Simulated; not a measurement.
Records of electronic-structure calculations.

## 1T-TiSe2 bilayer (AA) in a perpendicular field

The cell holds 6 atoms: 4 Se and 2 Ti. Cell: a = 3.428 Å, b = 3.428 Å, c = 26.949 Å, α = 90.0°, β = 90.0°, γ = 120.0°. Regions: layer 1: 1T-TiSe2, 3 atoms (2 Se and 1 Ti); layer 2: 1T-TiSe2, 3 atoms (2 Se and 1 Ti). Vacuum lies along c.

```xyz
6
Lattice="3.4283 0.0000 0.0000 -1.7142 2.9690 0.0000 0.0000 0.0000 26.9488" Properties=species:S:1:pos:R:3
Se    1.7142    0.9897    9.0000
Ti    0.0000    0.0000   10.5507
Se    0.0000    1.9793   12.0898
Se    1.7142    0.9897   14.8590
Ti    0.0000    0.0000   16.3981
Se    0.0000    1.9793   17.9488
```

| Item | Value |
| --- | --- |
| method | plane-wave DFT, LDA, built-in PAW (and 4 further levels or steps) |
| program | unnamed code |
| settings of one run | cutoff 420 eV, 18×18×1 k-mesh, smearing width 0.02585 eV, 2 layers, stack 1T-TiSe2 bilayer (AA), PAW set soft 2 |
| cost | 12 runs, 11 min in all on 4 threads of Arm Neoverse V1, shared host (the runs of this entry) |
| notes | The program’s warnings: xc potential rough in thin density. There is no gap over 0.03 eV, with or without the field. The main runs have no spin polarisation; a magnetic state could lie lower and would change these results. The field series itself is without spin-orbit coupling. |
| gap without field | none |
| work function, upper face | 5.54 eV |
| equivalent conductor thickness, atoms held | 11.1 Å |
| equivalent conductor thickness, atoms relaxed | 11.2 Å |

The induced dipole equals that of a perfect conductor 11.13 Å thick, while the outer atoms lie 8.95 Å apart. Letting the atoms follow the field adds 0.05 Å to the equivalent conductor thickness: the ionic part of the response.

[Logs are printed without paths, hosts, clocks, repeated set-up lines and the standing remarks that a program may print on its own settings, such as how far it seeks lower states.]

[Hosts, paths, dates, database ids (printed as entryN), source tags and the programs' standing remarks are cut or masked in the printed files.]

[Maps of the electrostatic potential energy from the program leave out the sawtooth potential of an applied field or a dipole correction, so their vacuum need not be flat; planar profiles and work functions include it.]
